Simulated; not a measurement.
Computed results, one entry a study.

## Cu wire along [100], 24 atoms a period: bands along the axis

The cell holds 24 atoms: 24 Cu. Cell: a = 15.875 Å, b = 15.875 Å, c = 3.233 Å, α = 90.0°, β = 90.0°, γ = 90.0°. Vacuum lies along a and b. The structure's axis is c.

```
method                                                      : DFT PBE, plane waves, PAW; relaxation of a wire's period; PAW set soft_1 (and 1 further level or step)
program                                                     : unnamed code
settings of one run                                         : cutoff 420 eV, 1×1×23 k-mesh, Fermi-Dirac occupations, smearing width 0.05 eV, PAW set soft 1
cost                                                        : 2 runs, 8.9 min in all on 4 threads of Intel Xeon 6975P-C (Granite Rapids), shared host (the runs of this entry)
notes                                                       : Values taken over the cell’s volume include its vacuum.
cell length, PBE                                            : 3.233 Å
ballistic conductance by band crossings, a lower bound, PBE : 9 G₀
```

Under PBE the cell's length is 3.23 Å, and the bands cross the Fermi level 9 times between Γ and Z, which gives a perfect wire at least 9 G₀ (opposite crossings within one step of the path cancel in such a count).

[Logs are printed without paths, hosts, clocks, repeated set-up lines and the standing remarks that a program may print on its own settings, such as how far it seeks lower states.]

[Hosts, paths, dates, database ids (printed as entryN), source tags and the programs' standing remarks are cut or masked in the printed files.]
